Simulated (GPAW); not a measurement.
# A Ti chain with a Zn atom bridging one bond: relaxation, then transmission at several levels

How well does a Ti chain with a Zn atom bridging one bond conduct once its atoms have relaxed, and how much do cheaper levels lose?

Method: GPAW LCAO, PAW setups; relaxation of the junction within the symmetry of its start, lead ends held, in the first sound run; inputs show where later runs differ, in GPAW 26.7.0.

## Step 1: Starting point

The cell holds 17 atoms: 16 Ti and 1 Zn. Its edges and angles: a = 9.000 Å, b = 9.000 Å, c = 37.000 Å, α = 90.0°, β = 90.0°, γ = 90.0°. Regions: left lead, 8 atoms (8 Ti); channel, 1 atom (1 Zn); right lead, 8 atoms (8 Ti). Vacuum lies along a and b. The structure is stacked along c, and the current runs across the ab planes.

## Step 2: Relaxation

Transmission follows bond lengths closely, so the atoms between the held lead ends are relaxed first, within whatever symmetry the start has.

File run.py:

```python
import json
from ase import Atoms
from ase.constraints import FixAtoms
from ase.optimize import BFGS
from gpaw import GPAW, FermiDirac

device = Atoms(
    ['Ti', 'Ti', 'Ti', 'Ti', 'Ti', 'Ti', 'Ti', 'Ti', 'Zn', 'Ti', 'Ti', 'Ti', 'Ti', 'Ti', 'Ti', 'Ti', 'Ti'],
    positions=[
        [4.50000, 4.50000, 1.15000],
        [4.50000, 4.50000, 3.45000],
        [4.50000, 4.50000, 5.75000],
        [4.50000, 4.50000, 8.05000],
        [4.50000, 4.50000, 10.35000],
        [4.50000, 4.50000, 12.65000],
        [4.50000, 4.50000, 14.95000],
        [4.50000, 4.50000, 17.25000],
        [6.59561, 4.50000, 18.50000],
        [4.50000, 4.50000, 19.75000],
        [4.50000, 4.50000, 22.05000],
        [4.50000, 4.50000, 24.35000],
        [4.50000, 4.50000, 26.65000],
        [4.50000, 4.50000, 28.95000],
        [4.50000, 4.50000, 31.25000],
        [4.50000, 4.50000, 33.55000],
        [4.50000, 4.50000, 35.85000]],
    cell=[[9.0, 0.0, 0.0], [0.0, 9.0, 0.0], [0.0, 0.0, 37.0]],
    pbc=True)

device.set_constraint(FixAtoms([0, 1, 2, 3, 4, 5, 6, 10, 11, 12, 13, 14, 15, 16]))
device.calc = GPAW(mode='lcao', basis='dzp', xc='PBE', h=0.18,
                   kpts={'size': (1, 1, 2), 'gamma': True},
                   symmetry={'tolerance': 1e-3, 'extra_ids': [1, 1, 1, 1, 1, 1, 1, 0, 0, 0, 1, 1, 1, 1, 1, 1, 1]},
                   occupations=FermiDirac(0.1), maxiter=250,
                   mixer=dict(beta=0.1, nmaxold=8, weight=100.0),
                   convergence=dict(density=0.0001), txt='relax.txt')
path = []
opt = BFGS(device, maxstep=0.15)
opt.attach(lambda: path.append((device.get_potential_energy(), device.positions.tolist(), device.get_forces().tolist())))
relaxed = bool(opt.run(fmax=0.05, steps=50))
json.dump(dict(relaxed=relaxed, path=path, positions=device.positions.tolist(), moments=device.get_magnetic_moments().tolist(),
               forces=device.get_forces(apply_constraint=False).tolist()), open('result.json', 'w'))
```

Launch:

```console
OMP_NUM_THREADS=1 OPENBLAS_NUM_THREADS=1 python run.py
```

The log of the run:

```text
Step          Energy          fmax
BFGS:    0      -44.943806        1.616925
BFGS:    1      -45.017156        1.216325
BFGS:    2      -45.173714        0.467849
BFGS:    3      -45.200810        0.318931
BFGS:    4      -45.210679        0.313846
BFGS:    5      -45.219222        0.432763
BFGS:    6      -45.229423        0.521499
BFGS:    7      -45.241741        0.530540
BFGS:    8      -45.261150        0.436729
BFGS:    9      -45.284155        0.276723
BFGS:   10      -45.287046        0.269361
BFGS:   11      -45.291782        0.287474
BFGS:   12      -45.329991        0.421554
BFGS:   13      -45.374428        0.549340
BFGS:   14      -45.425250        0.624884
BFGS:   15      -45.479834        0.597610
BFGS:   16      -45.531714        0.484801
BFGS:   17      -45.564683        0.156528
BFGS:   18      -45.568572        0.126858
BFGS:   19      -45.584894        0.179821
BFGS:   20      -45.565047        0.288979
BFGS:   21      -45.590931        0.114900
BFGS:   22      -45.592337        0.081136
BFGS:   23      -45.579632        0.226172
BFGS:   24      -45.593994        0.007683
```

Wall time 86 min (1 thread of Intel Xeon Platinum 8375C at 2.90GHz (Ice Lake), shared host); peak memory 1.9 GiB.

Step by step (22 of 25):

| step | energy less that of the first step (eV) | largest force (eV/Å) |
| --- | --- | --- |
| 1 | 0.0000 | 1.6169 |
| 2 | -0.0733 | 1.2163 |
| 3 | -0.2309 | 0.4678 |
| 4 | -0.2593 | 0.3189 |
| 6 | -0.2817 | 0.4328 |
| 7 | -0.2955 | 0.5215 |
| 8 | -0.3116 | 0.5305 |
| 9 | -0.3339 | 0.4367 |
| 10 | -0.3585 | 0.2767 |
| 11 | -0.3612 | 0.2694 |
| 12 | -0.3658 | 0.2875 |
| 14 | -0.4506 | 0.5493 |
| 15 | -0.5013 | 0.6249 |
| 16 | -0.5540 | 0.5976 |
| 17 | -0.6008 | 0.4848 |
| 18 | -0.6253 | 0.1565 |
| 19 | -0.6289 | 0.1269 |
| 20 | -0.6486 | 0.1798 |
| 22 | -0.6582 | 0.1149 |
| 23 | -0.6604 | 0.0811 |
| 24 | -0.6565 | 0.2262 |
| 25 | -0.6638 | 0.0077 |

The atoms that moved most (Å):

| atom | dx | dy | dz | length |
| --- | --- | --- | --- | --- |
| Ti10 | -0.945 | 0.000 | 0.295 | 0.990 |
| Ti8 | -0.945 | 0.000 | -0.295 | 0.990 |
| Zn9 | -0.923 | 0.000 | 0.000 | 0.923 |

The relaxation lowered the energy of the cell by 0.664 eV (energies extrapolated to zero smearing; the optimiser's log prints free energies). The largest force left on a free atom is 0.0077 eV/Å.

## Step 3: Double-zeta polarised basis

Localised orbitals split the wire into layers that couple to their neighbours alone, which is what the Green's function method needs; double zeta with polarisation is the usual level for numbers.

This step: GPAW LCAO, PAW setups; Landauer transmission from Green's functions with principal layers (ASE), zero bias (GPAW 26.7.0).

File run.py:

```python
import json
import numpy as np
from ase import Atoms
from ase.transport.calculators import TransportCalculator
from gpaw import GPAW, FermiDirac
from gpaw.lcao.tools import get_lcao_hamiltonian
from scipy.linalg import eigh

# The junction with lead layers at both ends, along the third cell vector
device = Atoms(
    ['Ti', 'Ti', 'Ti', 'Ti', 'Ti', 'Ti', 'Ti', 'Ti', 'Zn', 'Ti', 'Ti', 'Ti', 'Ti', 'Ti', 'Ti', 'Ti', 'Ti'],
    positions=[
        [4.50000, 4.50000, 1.15000],
        [4.50000, 4.50000, 3.45000],
        [4.50000, 4.50000, 5.75000],
        [4.50000, 4.50000, 8.05000],
        [4.50000, 4.50000, 10.35000],
        [4.50000, 4.50000, 12.65000],
        [4.50000, 4.50000, 14.95000],
        [3.55468, 4.50000, 16.95543],
        [5.67285, 4.50000, 18.50000],
        [3.55468, 4.50000, 20.04457],
        [4.50000, 4.50000, 22.05000],
        [4.50000, 4.50000, 24.35000],
        [4.50000, 4.50000, 26.65000],
        [4.50000, 4.50000, 28.95000],
        [4.50000, 4.50000, 31.25000],
        [4.50000, 4.50000, 33.55000],
        [4.50000, 4.50000, 35.85000]],
    cell=[[9.0, 0.0, 0.0], [0.0, 9.0, 0.0], [0.0, 0.0, 37.0]],
    pbc=True)

# One principal layer of the lead: the first 5 atoms of the device
lead = Atoms(
    ['Ti', 'Ti', 'Ti', 'Ti', 'Ti'],
    positions=[
        [4.50000, 4.50000, 1.15000],
        [4.50000, 4.50000, 3.45000],
        [4.50000, 4.50000, 5.75000],
        [4.50000, 4.50000, 8.05000],
        [4.50000, 4.50000, 10.35000]],
    cell=[[9.0, 0.0, 0.0], [0.0, 9.0, 0.0], [0.0, 0.0, 11.5]],
    pbc=True)

settings = dict(mode='lcao', basis='dzp', xc='PBE', h=0.2,
                occupations=FermiDirac(0.1), maxiter=250,
                mixer=dict(beta=0.1, nmaxold=8, weight=100.0),
                convergence=dict(density=0.0001))
energies = np.arange(-2, 2 + 1e-9, 0.025)
eta = 0.0001
n1, n2 = 1, 1
# k and -k transmit alike, so half of the mesh across the current serves
mesh = [(i, j) for i in range(n1) for j in range(n2) if (i, j) <= (-i % n1, -j % n2)]
weights = np.array([1 if (i, j) == (-i % n1, -j % n2) else 2 for i, j in mesh]) / (n1 * n2)

# [... helper functions left out ...]
fermi_lead = ground_state(lead, (1, 1, 10), 'lead.txt')
fermi_device = ground_state(device, (1, 1, 2), 'device.txt')
# [... loop over the mesh left out, but for ...]
        # Shift the lead onto the potential of the device's first layer
        shift = ((H[:, 0, 0] - H0[:, 0, 0]) / S0[0, 0]).real.mean()
# [...]
kT = 8.617333e-5 * 300
bias = [0.1, 0.2, 0.5, 1.0, 1.5, 2.0]
# [... integrals and printing left out ...]
```

The log of the run:

```text
basis functions: device 485, principal layer 145
Fermi level: lead -2.0138 eV, device -2.0078 eV; lead shifted by 0.0024 eV
largest coupling past the next layer 1.94e-07 eV, largest misfit of the first layer 0.021 eV
  E-E_F (eV)   T (one spin)  [channel counts left out]
    -2.000    5.8830e-02
    -1.975    6.0397e-02
    -1.950    6.1790e-02
    -1.925    6.2988e-02
    -1.900    6.3970e-02
    -1.875    6.4712e-02
    -1.850    6.5187e-02
    -1.825    6.5365e-02
    -1.800    6.5209e-02
    -1.775    6.4681e-02
    -1.750    6.3734e-02
    -1.725    6.2316e-02
    -1.700    6.0370e-02
    -1.675    5.7831e-02
    -1.650    5.4632e-02
    -1.625    5.0705e-02
[...]
1.825    1.9321e+00
     1.850    1.8003e+00
     1.875    1.6030e+00
     1.900    1.4040e+00
     1.925    1.2383e+00
     1.950    1.1091e+00
     1.975    1.0092e+00
     2.000    9.2870e-01
conductance at 300 K: 1.7577 G0 a cell; thermopower 8.57 uV/K
current from the zero-bias T(E) at 0.1 V: 14.081 uA
current from the zero-bias T(E) at 0.2 V: 30.087 uA
current from the zero-bias T(E) at 0.5 V: 82.877 uA
current from the zero-bias T(E) at 1.0 V: 175.3 uA
current from the zero-bias T(E) at 1.5 V: 270.21 uA
current from the zero-bias T(E) at 2.0 V: 349.72 uA
```

It took 5.6 min on 1 thread; peak memory 1.4 GiB.

Numbers from this step:

- conductance: 1.758 G₀
- largest coupling past the next principal layer: 1.94e-7 eV
- largest misfit of the first principal layer: 0.02101 eV
- shift that aligns the lead: 0.002366 eV
- basis functions of the junction: 485
- basis functions of a principal layer: 145
- transmission at the Fermi level (one spin): 1.554

One spin. Table of transmission, zone mean by energy, zero at the Fermi level:

| energy (eV) | transmission, zone mean |
| --- | --- |
| -2.000 | 0.0588 |
| -1.800 | 0.0652 |
| -1.600 | 0.0460 |
| -1.400 | 0.00422 |
| -1.200 | 1.19 |
| -1.025 | 1.99 |
| -1.000 | 1.60 |
| -0.800 | 1.90 |
| -0.600 | 2.09 |
| -0.400 | 2.14 |
| -0.200 | 2.08 |
| -0.075 | 2.35 |
| 0.000 | 1.55 |
| 0.200 | 2.49 |
| 0.400 | 2.67 |
| 0.600 | 2.91 |
| 0.800 | 2.61 |
| 1.000 | 2.33 |
| 1.050 | 2.37 |
| 1.200 | 1.97 |
| 1.400 | 1.79 |
| 1.600 | 1.09 |
| 1.800 | 1.95 |
| 2.000 | 0.929 |

Not self-consistent under bias; the bias window is split evenly. Current through one cell, from the zero-bias transmission against bias:

| bias (V) | current through one cell, from the zero-bias transmission (μA) |
| --- | --- |
| 0.100 | 14.1 |
| 0.200 | 30.1 |
| 0.500 | 82.9 |
| 1.000 | 175 |
| 1.500 | 270 |
| 2.000 | 350 |

The transmission of the three most open eigenchannels by energy, zero at the Fermi level:

| energy (eV) | channel 1 | channel 2 | channel 3 |
| --- | --- | --- | --- |
| -2.000 | 0.0588 | 3.9e-5 | 0 |
| -1.800 | 0.0652 | 4.1e-5 | 0 |
| -1.600 | 0.0459 | 4.4e-5 | 0 |
| -1.400 | 0.00418 | 4.7e-5 | 8.7e-9 |
| -1.200 | 0.808 | 0.380 | 0.00586 |
| -1.000 | 0.973 | 0.573 | 0.0269 |
| -0.800 | 0.994 | 0.709 | 0.127 |
| -0.600 | 0.995 | 0.799 | 0.160 |
| -0.400 | 0.987 | 0.776 | 0.240 |
| -0.200 | 0.977 | 0.542 | 0.418 |
| 0.000 | 0.960 | 0.361 | 0.148 |
| 0.200 | 0.972 | 0.713 | 0.430 |
| 0.400 | 0.989 | 0.685 | 0.536 |
| 0.600 | 0.997 | 0.895 | 0.556 |
| 0.800 | 0.959 | 0.945 | 0.317 |
| 1.000 | 0.964 | 0.712 | 0.504 |
| 1.200 | 0.910 | 0.736 | 0.314 |
| 1.400 | 0.997 | 0.755 | 0.0376 |
| 1.600 | 0.976 | 0.112 | 1.1e-4 |
| 1.800 | 0.995 | 0.954 | 9.9e-5 |
| 2.000 | 0.838 | 0.0904 | 9.6e-5 |

Couplings past the next layer reach 1.9e-7 eV, small enough to drop; the matrix elements of the cell's first layer differ from the bulk lead's by up to 0.021 eV. That layer keeps its own values in the calculation, and only beyond it is the lead taken as perfect. The Fermi levels of lead and junction count from different zeros of potential, one for each periodic cell; with both set to zero, the small remaining shift is what aligns them. By hand: G = 1.758 × 77.48 μS = 136 μS, a resistance of 7.34 kΩ; at 0.1 V a linear junction would pass 13.6 μA, and the integral over the bias window gives 14.1 μA.

## Step 4: Single-zeta polarised basis

One radial function a shell plus polarisation makes the matrices smaller; the question is what that costs.

run.py, as its differences from that of step 3:

```diff
@@ -44,3 +44,3 @@
 
-settings = dict(mode='lcao', basis='dzp', xc='PBE', h=0.2,
+settings = dict(mode='lcao', basis='szp(dzp)', xc='PBE', h=0.2,
                 occupations=FermiDirac(0.1), maxiter=250,
```

The log of the run:

```text
basis functions: device 268, principal layer 80
Fermi level: lead -1.8839 eV, device -1.8927 eV; lead shifted by 0.0056 eV
largest coupling past the next layer 2.02e-07 eV, largest misfit of the first layer 0.018 eV
  E-E_F (eV)   T (one spin)  [channel counts left out]
    -2.000    8.2291e-02
    -1.975    8.4469e-02
    -1.950    8.6475e-02
    -1.925    8.8272e-02
    -1.900    8.9812e-02
    -1.875    9.1043e-02
    -1.850    9.1909e-02
    -1.825    9.2345e-02
    -1.800    9.2281e-02
    -1.775    9.1641e-02
    -1.750    9.0344e-02
    -1.725    8.8301e-02
    -1.700    8.5422e-02
    -1.675    8.1615e-02
    -1.650    7.6789e-02
    -1.625    7.0861e-02
[...]
1.825    1.6993e+00
     1.850    1.5017e+00
     1.875    1.3293e+00
     1.900    1.1918e+00
     1.925    1.0834e+00
     1.950    9.9514e-01
     1.975    9.1926e-01
     2.000    8.4981e-01
conductance at 300 K: 1.6696 G0 a cell; thermopower 24.59 uV/K
current from the zero-bias T(E) at 0.1 V: 13.075 uA
current from the zero-bias T(E) at 0.2 V: 26.7 uA
current from the zero-bias T(E) at 0.5 V: 70.943 uA
current from the zero-bias T(E) at 1.0 V: 151.44 uA
current from the zero-bias T(E) at 1.5 V: 232.09 uA
current from the zero-bias T(E) at 2.0 V: 313.58 uA
```

Wall time 3.4 min (1 thread); peak memory 1.4 GiB.

This step gave:

| Item | Value |
| --- | --- |
| conductance | 1.670 G₀ |
| largest coupling past the next principal layer | 2.02e-7 eV |
| largest misfit of the first principal layer | 0.01806 eV |
| shift that aligns the lead | 0.005628 eV |
| basis functions of the junction | 268 |
| basis functions of a principal layer | 80 |
| transmission at the Fermi level (one spin) | 1.563 |

One spin. The transmission, zone mean by energy, zero at the Fermi level:

energy (eV), transmission, zone mean and a bar:
```
   -2.000       0.08 #
   -1.900       0.09 #
   -1.800       0.09 #
   -1.700       0.09 #
   -1.600       0.06 #
   -1.500       0.02 
   -1.400       0.01 
   -1.300       1.08 ############
   -1.200       1.41 ###############
   -1.100       1.60 #################
   -1.000       1.75 ###################
   -0.900       1.79 ###################
   -0.800       1.88 ####################
   -0.700       1.92 #####################
   -0.600       2.00 ######################
   -0.500       2.03 ######################
   -0.400       2.02 ######################
   -0.300       1.96 #####################
   -0.200       1.89 ####################
   -0.100       2.07 ######################
   -0.050       2.26 ########################
    0.000       1.56 #################
    0.100       1.46 ################
    0.200       2.00 ######################
    0.300       2.04 ######################
    0.400       2.17 #######################
    0.500       2.38 ##########################
    0.600       2.52 ###########################
    0.625       2.55 ############################
    0.700       1.63 ##################
    0.800       2.62 ############################
    0.825       2.78 ##############################
    0.900       2.44 ##########################
    1.000       2.43 ##########################
    1.100       1.96 #####################
    1.200       1.79 ###################
    1.275       1.91 #####################
    1.300       1.90 ####################
    1.400       1.65 ##################
    1.500       1.00 ###########
    1.600       1.12 ############
    1.700       1.58 #################
    1.775       1.96 #####################
    1.800       1.88 ####################
    1.900       1.19 #############
    2.000       0.85 #########
```

Not self-consistent under bias; the bias window is split evenly. Current through one cell, from the zero-bias transmission against bias:

| bias (V) | current through one cell, from the zero-bias transmission (μA) |
| --- | --- |
| 0.100 | 13.1 |
| 0.200 | 26.7 |
| 0.500 | 70.9 |
| 1.000 | 151 |
| 1.500 | 232 |
| 2.000 | 314 |

Transmission of the three most open eigenchannels against energy, zero at the Fermi level:

| energy (eV) | channel 1 | channel 2 | channel 3 |
| --- | --- | --- | --- |
| -2.000 | 0.0823 | 1.3e-6 | 0 |
| -1.900 | 0.0898 | 1.4e-6 | 0 |
| -1.800 | 0.0923 | 1.4e-6 | 0 |
| -1.700 | 0.0854 | 1.4e-6 | 0 |
| -1.600 | 0.0638 | 1.5e-6 | 0 |
| -1.500 | 0.0246 | 1.4e-6 | 0 |
| -1.400 | 0.00547 | 2.9e-6 | 3.4e-10 |
| -1.300 | 0.781 | 0.303 | 2.4e-4 |
| -1.200 | 0.888 | 0.518 | 3.7e-4 |
| -1.100 | 0.961 | 0.629 | 0.00483 |
| -1.000 | 0.973 | 0.677 | 0.0570 |
| -0.900 | 0.990 | 0.714 | 0.0602 |
| -0.800 | 0.998 | 0.750 | 0.0820 |
| -0.700 | 0.997 | 0.775 | 0.0879 |
| -0.600 | 0.991 | 0.795 | 0.128 |
| -0.500 | 0.986 | 0.789 | 0.163 |
| -0.400 | 0.980 | 0.745 | 0.194 |
| -0.300 | 0.974 | 0.654 | 0.228 |
| -0.200 | 0.966 | 0.506 | 0.308 |
| -0.100 | 0.955 | 0.687 | 0.315 |
| 0.000 | 0.945 | 0.368 | 0.130 |
| 0.100 | 0.972 | 0.195 | 0.141 |
| 0.200 | 0.969 | 0.499 | 0.298 |
| 0.300 | 0.969 | 0.453 | 0.339 |
| 0.400 | 0.983 | 0.448 | 0.416 |
| 0.500 | 0.995 | 0.524 | 0.495 |
| 0.600 | 0.995 | 0.674 | 0.467 |
| 0.700 | 0.995 | 0.370 | 0.233 |
| 0.800 | 0.984 | 0.829 | 0.651 |
| 0.900 | 0.997 | 0.769 | 0.555 |
| 1.000 | 0.931 | 0.766 | 0.624 |
| 1.100 | 0.913 | 0.771 | 0.205 |
| 1.200 | 0.926 | 0.822 | 0.0286 |
| 1.300 | 0.995 | 0.882 | 0.0190 |
| 1.400 | 0.998 | 0.638 | 0.0160 |
| 1.500 | 0.998 | 6.6e-4 | 4.6e-6 |
| 1.600 | 0.998 | 0.125 | 3.7e-6 |
| 1.700 | 0.990 | 0.587 | 3.3e-6 |
| 1.800 | 0.959 | 0.918 | 3.2e-6 |
| 1.900 | 0.901 | 0.291 | 3.1e-6 |
| 2.000 | 0.776 | 0.0742 | 3.1e-6 |

The conductance, 1.67 G₀, lies 5.0 % below that of the dzp run.

(Part 1 of 2 ends here.)

[Logs are printed without paths, hosts, clocks, repeated set-up lines and the standing remarks that a program may print on its own settings, such as how far it seeks lower states.]

[Hosts, paths, dates, database ids (printed as entryN), source tags and the programs' standing remarks are cut or masked in the printed files.]
